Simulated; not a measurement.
# Static equation of state of random alloy of the diamond Si-Ge line, x = 0.625 (64 atoms)

The cell holds 64 atoms: 40 Ge and 24 Si. Cell: a = 11.379 Å, b = 11.379 Å, c = 11.377 Å, α = 90.0°, β = 90.0°, γ = 90.0°. It derives from Si and Ge. The starting structure: Diamond Si-Ge: 64 atoms, 40 of 64 Si sites given to Ge at random, cell and internal coordinates interpolated linearly between the end members (Vegard's rule); not relaxed, displaced by a Gaussian of 0.02 Å. Lattice constants are starting values near those of PBE.

Calculated with an electronic-structure code: Kohn-Sham DFT, RPBE, PAW (set soft_2), plane waves; cutoff 420 eV, Γ point, fixed occupations. Cell and atoms were relaxed first, to V0 = 23.016 Å³ an atom at a residual P0 = 0.005 GPa. The cell was then scaled evenly, and the atoms were relaxed at each volume.

| volume (Å³/atom) | pressure (GPa) |
| --- | --- |
| 20.714 | 9.157 |
| 21.635 | ? |
| 22.325 | 2.240 |
| 23.706 | -1.885 |
| 24.397 | -3.479 |

**Question.** Fit the third-order Birch–Murnaghan equation to the rows given and interpolate to the withheld row.

Worked fit:

Take the Eulerian strain f = ½[(V0/V)^(2/3) − 1] and the normalised pressure F = (P − P0) / [3f(1 + 2f)^(5/2)]. The third-order Birch–Murnaghan equation is then the line F = B0 + (3/2)B0(B′ − 4) f, so u = f and v = F.

| u = f | v = F (GPa) |
| --- | --- |
| 0.0363828 | 70.3465 |
| 0.0102570 | 69.0398 |
| -0.00975663 | 67.8315 |
| -0.0190503 | 67.1752 |

With n = 4: mean u = 0.00445823, mean v = 68.5982, Σ(u − ū)² = 0.0018075, Σ(u − ū)(v − v̄) = 0.10273. Slope b = 0.10273 / 0.0018075 = 56.834; intercept a = v̄ − b ū = 68.345.

So B0 = a = 68.3 GPa and B′ = 4 + 2b/(3a) = 4.55. At the withheld volume f = 0.02106, F = a + b f = 69.54 GPa, and P = P0 + 3f(1 + 2f)^(5/2) F.

Prediction at 21.635: 4.875 GPa. The run gave 4.878 GPa, so the fit is low by 0.0028 GPa (0.057 % of the value).

B′ = 4.6 lies in the range of 3 to 6 that is common for dense crystals. Among the rows given, the largest miss of the fit is at 20.714, by 0.0086 GPa (0.068 % of the range of the table).

Limits: Static cells at zero temperature; the cell shape is held. The program notes that the SCF threshold of these relaxations is loose for the stress. Only the Γ point is sampled, in a cell whose shortest periodic width is 11 Å.

Measured cost of this study's runs, whether or not they are used above (RPBE, Si3Ge5, 64 atoms, k-mesh 1×1×1, cutoff 420 eV), all on 4 threads of Arm Neoverse V1, shared host:

| run | runs | wall time |
| --- | --- | --- |
| SCF and DOS | 1 | 27 s |
| relaxation of atoms | 5 | 32 to 35 s each |

[Hosts, paths, dates, database ids (printed as entryN), source tags and the programs' standing remarks are cut or masked in the printed files.]
